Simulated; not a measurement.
# Calculated records

```
! title: Simulated STM of 2 layers of NaCl on Au(100)
! method: plane-wave DFT, PBE-D3(BJ), built-in PAW; Tersoff-Hamann images (and 1 further level or step)
! program: unnamed code
! settings of one run: cutoff 420 eV, 16×16×1 k-mesh, Fermi-Dirac occupations, smearing width 0.05 eV, surface 2 layers of NaCl on Au(100), biases (-0.2, -0.7, -1.5, 0.2, 0.7, 1.5) V, heights (2.5, 4) Å, PAW set soft 2
! cost: 4 runs, 4.6 min in all on 4 threads of Arm Neoverse V1, shared host (the runs of this entry)
! notes: The program’s warnings: xc potential rough in thin density. The metal is strained in the plane to fit the layer, and one registry was run. Spin-orbit coupling is left out, which matters for the bands of elements this heavy.
! work function: 4.19 eV
! filled states, sample bias -0.2 V, setpoint the mean density at 2.5 Å: corrugation 0.41 Å, highest over Cl
! filled states, sample bias -0.2 V, setpoint the mean density at 4 Å: corrugation 0.15 Å, highest over Cl
! filled states, sample bias -0.7 V, setpoint the mean density at 2.5 Å: corrugation 0.39 Å, highest over Cl
! filled states, sample bias -0.7 V, setpoint the mean density at 4 Å: corrugation 0.14 Å, highest over Cl
! filled states, sample bias -1.5 V, setpoint the mean density at 2.5 Å: corrugation 0.57 Å, highest over Cl
! filled states, sample bias -1.5 V, setpoint the mean density at 4 Å: corrugation 0.20 Å, highest over Cl
! empty states, sample bias +0.2 V, setpoint the mean density at 2.5 Å: corrugation 0.53 Å, highest over Cl
! empty states, sample bias +0.2 V, setpoint the mean density at 4 Å: corrugation 0.21 Å, highest over Cl
! empty states, sample bias +0.7 V, setpoint the mean density at 2.5 Å: corrugation 0.55 Å, highest over Cl
! empty states, sample bias +0.7 V, setpoint the mean density at 4 Å: corrugation 0.24 Å, highest over Cl
! empty states, sample bias +1.5 V, setpoint the mean density at 2.5 Å: corrugation 0.28 Å, highest over Cl
! empty states, sample bias +1.5 V, setpoint the mean density at 4 Å: corrugation 0.098 Å, highest over Cl
CELL_PARAMETERS angstrom
3.98808 0.00000 0.00000
0.00000 3.98808 0.00000
0.00000 0.00000 28.54000
ATOMIC_POSITIONS crystal
Au 0.00000 0.50000 0.29783
Au 0.50000 0.00000 0.29783
Au 0.00000 0.00000 0.36931
Au 0.50000 0.50000 0.36931
Au 0.00000 0.50000 0.44486
Au 0.50000 0.00000 0.44486
Au 0.00000 0.00000 0.51890
Au 0.50000 0.50000 0.52219
Cl 0.50000 0.50000 0.62634
Na 0.00000 0.00000 0.62709
Cl 0.00000 0.00000 0.72590
Na 0.50000 0.50000 0.72237
```

[Logs are printed without paths, hosts, clocks, repeated set-up lines and the standing remarks that a program may print on its own settings, such as how far it seeks lower states.]

[Hosts, paths, dates, database ids (printed as entryN), source tags and the programs' standing remarks are cut or masked in the printed files.]
